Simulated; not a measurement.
Computed results, one entry a study.

```cif
data_capb2
_symmetry_space_group_name_H-M 'Fd-3m:1'
_symmetry_Int_Tables_number 227
_cell_length_a 9.0990
_cell_length_b 9.0990
_cell_length_c 9.0990
_cell_angle_alpha 90.000
_cell_angle_beta 90.000
_cell_angle_gamma 90.000
_cell_volume 753.33
loop_
_atom_site_label
_atom_site_type_symbol
_atom_site_symmetry_multiplicity
_atom_site_Wyckoff_symbol
_atom_site_fract_x
_atom_site_fract_y
_atom_site_fract_z
_atom_site_occupancy
Pb1 Pb 16 c 0.62500 0.87500 0.37500 1
Ca1 Ca 8 b 0.25000 0.75000 0.25000 1
_calc_subject 'CaPb2, from a guessed structure to a relaxed one'
_calc_method 'DFT, PBEsol, plane-wave PAW, files of the set soft_1, scalar-relativistic, no spin, cell and ions relaxed at zero pressure; PAW set soft_1'
_calc_program 'unnamed code'
_calc_settings 'cutoff 420 eV, 5×5×5 k-mesh, Fermi-Dirac occupations, smearing width 0.05 eV, PAW set soft 1'
_calc_cost '1 run, 6.2 s in all on 4 threads of Arm Neoverse V2, shared host (the runs of this entry)'
_calc_notes 'Spin-orbit coupling is left out, which can matter for elements this heavy.'
_calc_space_group_relaxed 'Fd-3m'
_calc_conventional_cell 'a = 9.099, b = 9.099, c = 9.099 Å; α = 90.0°, β = 90.0°, γ = 90.0°'
_calc_volume_per_atom '31.39 Å³ (guess 34.64)'
```

[Logs are printed without paths, hosts, clocks, repeated set-up lines and the standing remarks that a program may print on its own settings, such as how far it seeks lower states.]

[Hosts, paths, dates, database ids (printed as entryN), source tags and the programs' standing remarks are cut or masked in the printed files.]
